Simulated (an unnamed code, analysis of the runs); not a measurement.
**Scatterers in a linear Ta chain**

Aim: how strongly do single defects scatter electrons in this chain?

Calculated with the unnamed code; DFT PBE, plane waves, PAW; relaxation of a chain's period, in the first sound run; inputs show where later runs differ.

This is a report of a sequence of runs, with most program output left out.

In doubt: warnings of the run leave room for a lower electronic state (steps 4, 7), so energies may not be the lowest and differences between runs may mislead.

### Step 1. Set-up

The cell holds 1 atom: 1 Ta. Its edges and angles: a = 7.500 Å, b = 7.500 Å, c = 3.162 Å, α = 90.0°, β = 90.0°, γ = 90.0°. Vacuum lies along a and b. The structure's axis is c.

### Step 2. Relaxing the period

Band widths follow the bond lengths, so the chain is relaxed first. The atoms and the third cell vector are free; the box across stays fixed as vacuum. Moments are seeded so that a magnetic state can form if it lies lower. A Fermi-Dirac smearing is set since the result may be a metal. The pressure printed is a third of the stress's trace over the whole box, vacuum included; only the stress along the axis is relaxed.

input.yaml

```yaml
crystal:
  lattice:
    - [7.5, 0.0, 0.0]
    - [0.0, 7.5, 0.0]
    - [0.0, 0.0, 3.162]
  atoms:
    - { symbol: Ta, position: [0.5, 0.5, 0.0], spin: 2.0 }
magnetization:
  spin_polarized: true
kpoints:
  mp_grid: { grid: [1, 1, 26] }
scf:
  occupations: { method: fermi_dirac, width: 0.05 }
hamiltonian:
  xc: pbe
relax:
  cell: { fix: [a, b, alpha, beta, gamma] }
  max_steps: 60
```

Run with:

```bash
> dft run input.yaml --threads 4 --pin off --max-ram 8192MiB --backend cpu --events-out ev --progress --plain --runs-dir out
```

It took 11 s on 4 threads of Arm Neoverse V1, shared host; peak memory 0.43 GiB; 38 s of CPU time.

Step by step:

```csv
step,energy less that of the first step (eV),largest force component (eV/Å),pressure (GPa),volume (Å³)
1,0.0000,0.0000,-1.39,177.86
2,-0.1797,0.0000,-1.09,169.19
3,-0.4423,0.0000,-2.12,160.52
4,-0.7920,0.0000,-2.21,151.85
5,-1.0675,0.0000,-1.42,143.18
6,-1.1445,0.0000,0.25,134.51
7,-1.1523,0.0000,-0.18,136.33
8*,-1.1519,0.0000,-0.18,136.33
```

Relaxation steps marked * repeat the geometry before them on a plane-wave basis chosen anew for their cell, so energy and pressure can jump there.

```
cell as run  before  after   change
      c (Å)   3.162  2.424  -23.4 %
```

Final coordinates:

```xyz
1
Lattice="7.5000 0.0000 0.0000 0.0000 7.5000 0.0000 0.0000 0.0000 2.4236" Properties=species:S:1:pos:R:3
Ta    3.7500    3.7500    0.0000
```

Numbers from this step:

```yaml
energy_at_zero_smearing: -9927.1282 eV
total_moment: 1.141 μB
absolute_moment: 1.141 μB
cell_length_along_the_wire: 2.424 Å
```

Site moment by atom:

| atom | site moment (μB) |
| --- | --- |
| Ta1 | 0.487 |

The cell's length comes to 2.424 Å with an absolute moment of 1.14 μB a cell. That is -23 % against the start, more than a small adjustment.

The cell shrank by 23.4 % in its periodic edges.

### Step 3. The perfect wire

This step: DFT PBE, plane waves, PAW; channels and complex bands of a perfect chain (unnamed code).

At the relaxed period the Bloch states of the perfect chain are found at each energy: those that move forward count the open channels, and those that decay describe how a disturbance dies away inside the wire itself. An energy step of 0.035 eV is under the 0.039 eV that the program asks for its thermal average at 300 K.

input.yaml, the sections that differ from step 2:

```yaml
crystal:
  lattice:
    - [7.5, 0.0, 0.0]
    - [0.0, 7.5, 0.0]
    - [0.0, 0.0, 2.4236265749]
  atoms:
    - { symbol: Ta, position: [0.5, 0.5, 0.0], spin: 0.49 }
kpoints:
  mp_grid: { grid: [1, 1, 34] }
output:
  transmission:
    e_range: [-2, 2]
    de: 0.035
    kmesh: [1, 1]
    reduced_basis: true
    leads: [[0, 0]]
# magnetization, scf, hamiltonian: as in step 2
# relax: removed
```

Wall time 21 s (4 threads); peak memory 0.45 GiB.

This step gave:

```
energy at zero smearing                                   : -9927.1279 eV
total moment                                              : 0.9113 μB
absolute moment                                           : 0.9123 μB
channels at the energy nearest the Fermi level, spin up   : 6
channels at the energy nearest the Fermi level, spin down : 4
conductance of the lead as this run defines it            : 5.175 G₀
band gap on the path through both edges                   : 0 eV
```

The open channels of the lead by energy, zero at the Fermi level:

```csv
energy (eV),spin up,spin down
-2.00,3,3
-1.90,4,3
-1.79,4,3
-1.69,4,3
-1.58,4,3
-1.48,4,3
-1.37,4,4
-1.23,4,4
-1.12,4,4
-1.02,4,4
-0.92,4,4
-0.81,4,4
-0.70,4,4
-0.60,5,4
-0.49,6,4
-0.39,6,4
-0.28,6,4
-0.18,6,4
-0.07,6,4
-0.01,6,4
0.07,6,5
0.17,6,6
0.28,6,6
0.38,6,6
0.48,6,6
0.59,6,6
0.69,6,6
0.80,6,6
0.91,6,6
1.01,6,6
1.11,6,6
1.22,6,6
1.36,6,6
1.47,4,6
1.57,4,6
1.68,1,6
1.78,1,6
1.89,1,4
1.99,1,4
```

Spin up; the slowest values at each energy, most degenerate partners merged, listed up to 1.5 1/Å. Im kz of the slowest decaying states against energy, zero at the Fermi level:

```csv
energy (eV),decay 1 (Å⁻¹),decay 2 (Å⁻¹),decay 3 (Å⁻¹),decay 4 (Å⁻¹)
-2.000,0.0906,0.700,0.712,1.12
-1.790,0.647,0.660,1.09,1.20
-1.615,0.599,0.612,1.07,1.18
-1.405,0.535,0.549,1.04,1.16
-1.195,0.460,0.475,1.01,1.13
-0.985,0.367,0.385,0.985,1.11
-0.810,0.264,0.287,0.960,1.09
-0.600,0.0284,0.928,1.06,1.25
-0.390,0.894,1.04,1.23,1.37
-0.215,0.865,1.01,1.21,1.35
-0.005,0.829,0.985,1.18,1.33
0.205,0.789,0.956,1.16,1.31
0.415,0.747,0.926,1.13,1.29
0.590,0.709,0.900,1.11,1.27
0.800,0.658,0.869,1.08,1.25
1.010,0.598,0.836,1.06,1.23
1.185,0.537,0.807,1.03,1.21
1.395,0.0335,0.424,0.771,1.00
1.605,0.326,0.734,0.974,1.16
1.815,0.103,0.176,0.188,0.350
```

Spin down; the slowest values at each energy, most degenerate partners merged, listed up to 1.5 1/Å. Im kz of the slowest decaying states against energy, zero at the Fermi level:

| energy (eV) | decay 1 (Å⁻¹) | decay 2 (Å⁻¹) | decay 3 (Å⁻¹) | decay 4 (Å⁻¹) |
| --- | --- | --- | --- | --- |
| -2.000 | 0.351 | 0.829 | 0.854 | 1.17 |
| -1.790 | 0.276 | 0.787 | 0.814 | 1.14 |
| -1.615 | 0.197 | 0.751 | 0.778 | 1.12 |
| -1.405 | 0.704 | 0.733 | 1.10 | 1.18 |
| -1.195 | 0.653 | 0.684 | 1.07 | 1.16 |
| -0.985 | 0.597 | 0.630 | 1.04 | 1.13 |
| -0.810 | 0.545 | 0.580 | 1.02 | 1.11 |
| -0.600 | 0.473 | 0.513 | 0.987 | 1.09 |
| -0.390 | 0.387 | 0.434 | 0.957 | 1.06 |
| -0.215 | 0.294 | 0.353 | 0.930 | 1.04 |
| -0.005 | 0.0916 | 0.215 | 0.898 | 1.01 |
| 0.205 | 0.863 | 0.982 | 1.18 | 1.33 |
| 0.415 | 0.826 | 0.953 | 1.16 | 1.31 |
| 0.590 | 0.794 | 0.929 | 1.14 | 1.29 |
| 0.800 | 0.753 | 0.898 | 1.11 | 1.27 |
| 1.010 | 0.708 | 0.866 | 1.08 | 1.25 |
| 1.185 | 0.667 | 0.839 | 1.06 | 1.23 |
| 1.395 | 0.610 | 0.805 | 1.03 | 1.21 |
| 1.605 | 0.541 | 0.769 | 1.00 | 1.19 |
| 1.815 | 0.437 | 0.731 | 0.974 | 1.16 |

Site moment by atom:

```csv
atom,site moment (μB)
Ta1,0.392
```

By hand: the program gives 7.1279 × 10^14 S/m² over the cell's cross-section of 56.25 Å² = 5.625 × 10^-19 m², so one cell conducts 4.009 × 10^-4 S. Divided by G0 = 2e²/h = 7.748 × 10^-5 S this is 5.17 G0, a resistance of 2.49 kΩ.

At the computed energy nearest the Fermi level there are 6 spin-up and 4 spin-down channels, and the thermal average gives 5.17 G₀. The absolute moment is 0.91 μB here against 1.14 μB at the end of the relaxation, so the two runs did not end in the same magnetic state.

### Step 4. The open system, 12 atoms, defect abrupt collinear domain wall

This step: DFT PBE, plane waves, PAW; transmission of a junction in a chain (unnamed code).

System of this step: linear Ta chain, abrupt collinear domain wall. The cell holds 12 atoms: 12 Ta. Its edges and angles: a = 7.500 Å, b = 7.500 Å, c = 29.084 Å, α = 90.0°, β = 90.0°, γ = 90.0°. Vacuum lies along a and b. The structure's axis is c.

The cell is now read as a scatterer between two semi-infinite leads, named by two sites one period apart. The scattering states in its self-consistent potential are matched to the leads' states at each energy. One point across is taken, as for a wire in vacuum.

input.yaml

```yaml
crystal:
  lattice:
    - [7.5, 0.0, 0.0]
    - [0.0, 7.5, 0.0]
    - [0.0, 0.0, 29.0835188982]
  atoms:
    - { symbol: Ta, position: [0.5, 0.5, 0.0], spin: 0.49 }
    - { symbol: Ta, position: [0.5, 0.5, 0.083333333], spin: 0.49 }
    - { symbol: Ta, position: [0.5, 0.5, 0.166666667], spin: 0.49 }
    - { symbol: Ta, position: [0.5, 0.5, 0.25], spin: 0.49 }
    - { symbol: Ta, position: [0.5, 0.5, 0.333333333], spin: 0.49 }
    - { symbol: Ta, position: [0.5, 0.5, 0.416666667], spin: 0.49 }
    - { symbol: Ta, position: [0.5, 0.5, 0.5], spin: -0.49 }
    - { symbol: Ta, position: [0.5, 0.5, 0.583333333], spin: -0.49 }
    - { symbol: Ta, position: [0.5, 0.5, 0.666666667], spin: -0.49 }
    - { symbol: Ta, position: [0.5, 0.5, 0.75], spin: -0.49 }
    - { symbol: Ta, position: [0.5, 0.5, 0.833333333], spin: -0.49 }
    - { symbol: Ta, position: [0.5, 0.5, 0.916666667], spin: -0.49 }
magnetization:
  spin_polarized: true
kpoints:
  mp_grid: { grid: [1, 1, 5] }
scf:
  occupations: { method: fermi_dirac, width: 0.05 }
hamiltonian:
  xc: pbe
output:
  transmission:
    e_range: [-2, 2]
    de: 0.035
    kmesh: [1, 1]
    reduced_basis: true
    leads: [[2, 3], [8, 9]]
  write_potential: true
  write_density: true
  volumetric_format: npy
```

Wall time 2.2 min (4 threads); peak memory 3.1 GiB.

This step gave:

```yaml
energy_at_zero_smearing: -119125.5177 eV
absolute_moment: 10.49 μB
transmission_at_the_energy_nearest_the_fermi_level_spin_up: 3.995
transmission_at_the_energy_nearest_the_fermi_level_spin_down: 3.995
step_of_the_lead_s_hamiltonian: 45.6 meV
conductance_of_the_junction: 4.064 G₀
```

Table of transmission by energy, zero at the Fermi level:

```
energy (eV)  spin up  spin down
      -2.00     2.72       2.72
      -1.90     2.88       2.88
      -1.79     2.94       2.94
      -1.69     2.96       2.96
      -1.58     2.97       2.97
      -1.48     2.98       2.98
      -1.37     3.61       3.61
      -1.23     3.89       3.89
      -1.12     3.93       3.93
      -1.02     3.96       3.96
      -0.92     3.97       3.97
      -0.81     3.98       3.98
      -0.70     3.98       3.98
      -0.60     3.99       3.99
      -0.49     3.99       3.99
      -0.39     3.99       3.99
      -0.28     3.99       3.99
      -0.18     3.99       3.99
      -0.07     3.99       3.99
      -0.01     4.00       4.00
       0.07     4.45       4.45
       0.17     5.45       5.45
       0.28     5.72       5.72
       0.38     5.83       5.83
       0.48     5.89       5.89
       0.59     5.92       5.92
       0.69     5.94       5.94
       0.80     5.95       5.95
       0.91     5.96       5.96
       1.01     5.95       5.95
       1.11     5.94       5.94
       1.22     5.91       5.91
       1.36     4.56       4.57
       1.47     3.68       3.68
       1.57     2.64       2.64
       1.68    1.000      1.000
       1.78    1.000      1.000
       1.89    1.000      1.000
       1.99    1.000      1.000
```

Open channels of the lead against energy, zero at the Fermi level:

```csv
energy (eV),spin up,spin down
-2.000,4,3
-1.895,4,3
-1.790,4,3
-1.685,4,3
-1.615,4,3
-1.510,4,3
-1.405,4,3
-1.300,4,4
-1.195,4,4
-1.090,4,4
-0.985,4,4
-0.915,4,4
-0.810,4,4
-0.705,4,4
-0.600,6,4
-0.495,6,4
-0.390,6,4
-0.285,6,4
-0.215,6,4
-0.110,6,4
-0.005,6,4
0.100,6,5
0.205,6,6
0.310,6,6
0.415,6,6
0.485,6,6
0.590,6,6
0.695,6,6
0.800,6,6
0.905,6,6
1.010,6,6
1.115,6,6
1.185,6,6
1.290,6,6
1.395,4,6
1.500,4,6
1.605,2,6
1.710,1,6
1.815,1,6
1.885,1,4
```

Site moment by atom:

```
atom  site moment (μB)
 Ta1             0.286
 Ta2             0.427
 Ta3             0.434
 Ta4             0.434
 Ta5             0.427
 Ta6             0.286
 Ta7            -0.286
 Ta8            -0.427
 Ta9            -0.434
Ta10            -0.434
Ta11            -0.427
Ta12            -0.286
```

By hand: the program gives 5.5976 × 10^14 S/m² over the cell's cross-section of 56.25 Å² = 5.625 × 10^-19 m², so one cell conducts 3.149 × 10^-4 S. Divided by G0 = 2e²/h = 7.748 × 10^-5 S this is 4.06 G0, a resistance of 3.18 kΩ.

The conductance is 4.06 G₀, with 6 spin-up and 4 spin-down channels open in the lead. The lead's Hamiltonian steps by 45.6 meV, which the program calls too much for a lead. The largest term of the program's error estimate is 5 %.

### Step 5. Landauer integrals, 12 atoms

This step: Landauer integrals over the computed T(E), interpolated linearly between its energies (analysis of the runs above).

Conductance and thermopower are moments of T(E) over the thermal window; sliding the window along E stands for a gate that leaves T(E) rigid.

This step gave:

| Item | Value |
| --- | --- |
| conductance at 300 K, interpolated from T(E) | 4.076 G₀ |
| thermopower at 300 K | -5.457 μV/K |
| Lorenz number over L0 | 1.051 |
| spin polarisation of the transmission | 0 % |

T(E) held rigid; rough near sharp steps of T(E). Conductance at 300 K against shift of the leads' level:

| shift of the leads' level (eV) | conductance at 300 K (G₀) |
| --- | --- |
| -1.6 | 2.97 |
| -1.4 | 3.25 |
| -1.2 | 3.90 |
| -1.0 | 3.96 |
| -0.8 | 3.98 |
| -0.6 | 3.99 |
| -0.4 | 3.99 |
| -0.2 | 3.99 |
| 0.0 | 4.08 |
| 0.2 | 5.50 |
| 0.4 | 5.84 |
| 0.6 | 5.92 |
| 0.8 | 5.95 |
| 1.0 | 5.95 |
| 1.2 | 5.90 |
| 1.4 | 4.12 |
| 1.6 | 1.93 |

T(E) held rigid; rough near sharp steps of T(E). Table of thermopower at 300 K by shift of the leads' level:

```
shift of the leads' level (eV)  thermopower at 300 K (μV/K)
                          -1.6                       -0.315
                          -1.4                        -12.7
                          -1.2                        -1.27
                          -1.0                       -0.288
                          -0.8                       -0.114
                          -0.6                      -0.0545
                          -0.4                      -0.0276
                          -0.2                      -0.0202
                           0.0                        -5.46
                           0.2                        -5.74
                           0.4                       -0.917
                           0.6                       -0.307
                           0.8                      -0.0782
                           1.0                       0.0877
                           1.2                         1.29
                           1.4                         20.1
                           1.6                         61.1
```

The two levels move by half the bias each and T(E) is held rigid. Current from the zero-bias T(E) against bias:

```
bias (V)  current from the zero-bias T(E) (μA)
   0.000                                     0
   0.100                                  31.8
   0.200                                  64.9
   0.300                                  99.7
   0.400                                   136
   0.500                                   173
   0.600                                   211
   0.700                                   248
   0.800                                   286
   0.900                                   325
   1.000                                   363
   1.100                                   401
   1.200                                   440
   1.300                                   478
   1.400                                   516
   1.500                                   555
   1.600                                   593
   1.700                                   632
   1.800                                   670
   1.900                                   709
   2.000                                   747
```

By hand, Mott's formula: S = −(π²k²T/3e) d ln T/dE, and π²k²T/3e = 7.33 μV/K × eV at 300 K. The computed T is 7.99 at -0.075 eV and 8.90 at +0.065 eV (both spins added), so d ln T/dE ≈ 0.769 per eV and S ≈ -5.63 μV/K, against -5.46 from the integrals.

The thermopower is -5.46 μV/K. The Lorenz ratio is 1.05, where the Wiedemann-Franz law gives 1. Moving the level by up to 0.1 eV either way gives -14 to -0.30 μV/K.

### Step 6. Relaxation of the scattering region

This step: DFT PBE, plane waves, PAW; relaxation of a junction in a chain, ends held (unnamed code).

System of this step: linear Ta chain, F placed at the side, bridge site. The cell holds 13 atoms: 12 Ta and 1 F. Cell: a = 7.500 Å, b = 7.500 Å, c = 29.084 Å, α = 90.0°, β = 90.0°, γ = 90.0°. Regions: held atoms, 7 atoms (7 Ta); free atoms, 6 atoms (5 Ta and 1 F). Vacuum lies along a and b. The structure's axis is c.

6 atoms at the defect are free to relax, while 7 stay where the perfect chain has them, so that the ends still repeat as a lead.

input.yaml

```yaml
crystal:
  lattice:
    - [7.5, 0.0, 0.0]
    - [0.0, 7.5, 0.0]
    - [0.0, 0.0, 29.0835188982]
  atoms:
    - { symbol: Ta, position: [0.5, 0.5, 0.0], spin: 0.49 }
    - { symbol: Ta, position: [0.5, 0.5, 0.083333333], spin: 0.49 }
    - { symbol: Ta, position: [0.5, 0.5, 0.166666667], spin: 0.49 }
    - { symbol: Ta, position: [0.5, 0.5, 0.25], spin: 0.49 }
    - { symbol: Ta, position: [0.5, 0.5, 0.333333333], spin: 0.49 }
    - { symbol: Ta, position: [0.5, 0.5, 0.416666667], spin: 0.49 }
    - { symbol: Ta, position: [0.5, 0.5, 0.5], spin: 0.49 }
    - { symbol: Ta, position: [0.5, 0.5, 0.583333333], spin: 0.49 }
    - { symbol: Ta, position: [0.5, 0.5, 0.666666667], spin: 0.49 }
    - { symbol: Ta, position: [0.5, 0.5, 0.75], spin: 0.49 }
    - { symbol: Ta, position: [0.5, 0.5, 0.833333333], spin: 0.49 }
    - { symbol: Ta, position: [0.5, 0.5, 0.916666667], spin: 0.49 }
    - { symbol: F, position: [0.5, 0.70434405, 0.554360685] }
magnetization:
  spin_polarized: true
kpoints:
  mp_grid: { grid: [1, 1, 3] }
scf:
  occupations: { method: fermi_dirac, width: 0.05 }
hamiltonian:
  xc: pbe
relax:
  constraints: [{ sites: [0, 1, 2, 3, 9, 10, 11] }]
  f_tol: 0.03
  max_steps: 40
```

Wall time 53 min (4 threads); peak memory 3.7 GiB.

The run stopped without converging, so none of its numbers is a property of the system.

The program's message: “Error: geometry relaxation did not converge after 40 steps: max|allowed force component| = 4.43e-1 eV/Å (threshold 3.0e-2). Raise `relax.max_steps` over both its present limit and 40, loosen `relax.f_ …”

### Step 7. Relaxing the junction

System of this step: linear Ta chain, O set into the chain. The cell holds 13 atoms: 12 Ta and 1 O. Its edges and angles: a = 7.500 Å, b = 7.500 Å, c = 30.406 Å, α = 90.0°, β = 90.0°, γ = 90.0°. Regions: held atoms, 7 atoms (7 Ta); free atoms, 6 atoms (5 Ta and 1 O). Vacuum lies along a and b. The structure's axis is c.

input.yaml

```yaml
crystal:
  lattice:
    - [7.5, 0.0, 0.0]
    - [0.0, 7.5, 0.0]
    - [0.0, 0.0, 30.4055188982]
  atoms:
    - { symbol: Ta, position: [0.5, 0.5, 0.0], spin: 0.49 }
    - { symbol: Ta, position: [0.5, 0.5, 0.079710088], spin: 0.49 }
    - { symbol: Ta, position: [0.5, 0.5, 0.159420175], spin: 0.49 }
    - { symbol: Ta, position: [0.5, 0.5, 0.239130263], spin: 0.49 }
    - { symbol: Ta, position: [0.5, 0.5, 0.31884035], spin: 0.49 }
    - { symbol: Ta, position: [0.5, 0.5, 0.398550438], spin: 0.49 }
    - { symbol: Ta, position: [0.5, 0.5, 0.478260526], spin: 0.49 }
    - { symbol: Ta, position: [0.5, 0.5, 0.601449562], spin: 0.49 }
    - { symbol: Ta, position: [0.5, 0.5, 0.68115965], spin: 0.49 }
    - { symbol: Ta, position: [0.5, 0.5, 0.760869737], spin: 0.49 }
    - { symbol: Ta, position: [0.5, 0.5, 0.840579825], spin: 0.49 }
    - { symbol: Ta, position: [0.5, 0.5, 0.920289912], spin: 0.49 }
    - { symbol: O, position: [0.5, 0.5, 0.551997139], spin: 0.3 }
magnetization:
  spin_polarized: true
kpoints:
  mp_grid: { grid: [1, 1, 2] }
scf:
  occupations: { method: fermi_dirac, width: 0.05 }
hamiltonian:
  xc: pbe
relax:
  constraints: [{ sites: [0, 1, 2, 3, 9, 10, 11] }]
  f_tol: 0.03
  max_steps: 40
```

Wall time 3.5 min (4 threads); peak memory 3.3 GiB; 13 min of CPU time.

Relaxation path:

| step | energy less that of the first step (eV) | largest force component (eV/Å) |
| --- | --- | --- |
| 1 | 0.0000 | 24.3284 |
| 2 | -2.9333 | 6.7679 |
| 3 | -3.5230 | 2.2616 |
| 4 | -3.6147 | 1.6488 |
| 5 | -3.7053 | 0.8366 |
| 6 | -3.7906 | 0.3040 |
| 7 | -3.7949 | 0.2717 |
| 8 | -3.7974 | 0.0274 |
| 9 | -3.7974 | 0.0272 |

Forces are held to the 8 operations that the run works with; a distortion that breaks them can't arise in this run.

The atoms that moved most (Å):

| atom | dx | dy | dz | length |
| --- | --- | --- | --- | --- |
| O13 | 0.000 | 0.000 | -0.425 | 0.425 |
| Ta5 | 0.000 | 0.000 | -0.177 | 0.177 |
| Ta9 | 0.000 | 0.000 | -0.171 | 0.171 |
| Ta7 | 0.000 | 0.000 | -0.129 | 0.129 |
| Ta6 | 0.000 | 0.000 | 0.088 | 0.088 |
| Ta8 | 0.000 | 0.000 | 0.010 | 0.010 |

Numbers from this step:

* energy at zero smearing: -119694.7440 eV
* total moment: 3.729 μB
* absolute moment: 11.21 μB

Site moment by atom:

| atom | site moment (μB) |
| --- | --- |
| Ta1 | 0.493 |
| Ta2 | 0.450 |
| Ta3 | 0.290 |
| Ta4 | -0.264 |
| Ta5 | -0.413 |
| Ta6 | 0.323 |
| Ta7 | 0.355 |
| Ta8 | 0.373 |
| Ta9 | 0.303 |
| Ta10 | -0.513 |
| Ta11 | -0.331 |
| Ta12 | 0.211 |
| O13 | -0.020 |

The largest force component on a free atom ends at 0.027 eV/Å, under the limit of 0.03. O ends nearest to Ta at 1.94 Å and Ta at 1.95 Å.

[end of part 1 of 2]

[Logs are printed without paths, hosts, clocks, repeated set-up lines and the standing remarks that a program may print on its own settings, such as how far it seeks lower states.]

[Hosts, paths, dates, database ids (printed as entryN), source tags and the programs' standing remarks are cut or masked in the printed files.]
